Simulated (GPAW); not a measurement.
# Calculated records

Zr2NOS MXene monolayer: simulated STM images. The cell holds 5 atoms: 1 S, 2 Zr, 1 N and 1 O. Its edges and angles: a = 3.304 Å, b = 3.304 Å, c = 19.233 Å, α = 90.0°, β = 90.0°, γ = 120.0°. Vacuum lies along c. The calculation used GPAW, PAW setups; slab in vacuum (and 1 further level or step) in GPAW 26.7.0, with mode pw, cutoff 500 eV, PBE, k mesh (12, 12), fermi-dirac smearing, smearing width 0.05 eV, nbands 160, dipole on, probe 4.8 Å, height 3 Å, vac 7 Å, STM (-2, -1, 1.5) V in one of its runs. The work function, upper and lower face is 4.527 and 5.672 eV, the dipole along the normal is 0.0599 e Å and the corrugation at -2 V is 0.271 Å. The corrugation at -1 V is 0.313 Å and the corrugation at 1.5 V is 0.285 Å. It took 2 runs, 19 min in all on 1 thread of Arm Neoverse V2, shared host (the runs of this entry). The corrugation at constant current is largest at -1 V, where the tip height varies by 0.31 Å over the cell. Negative sample bias images filled states, positive bias empty ones. The two faces differ by 1.1 eV, the step that the slab's dipole makes (e p/(ε0 A) gives 1.1 eV), so the dipole layer is needed. The images are of Tersoff-Hamann type: an s-wave tip, no tip-sample forces, heights closer than in a microscope. The relaxation of atoms and cell ran in a fully periodic cell without the dipole layer, so the atoms of this polar layer felt a small spurious field. The cell holds an odd number of electrons, so without spin polarisation it must come out metallic and without a moment, whatever its true state. The layer's cell and atoms come from the relaxation; spin-orbit coupling and temperature are left out.

[Hosts, paths, dates, database ids (printed as entryN), source tags and the programs' standing remarks are cut or masked in the printed files.]
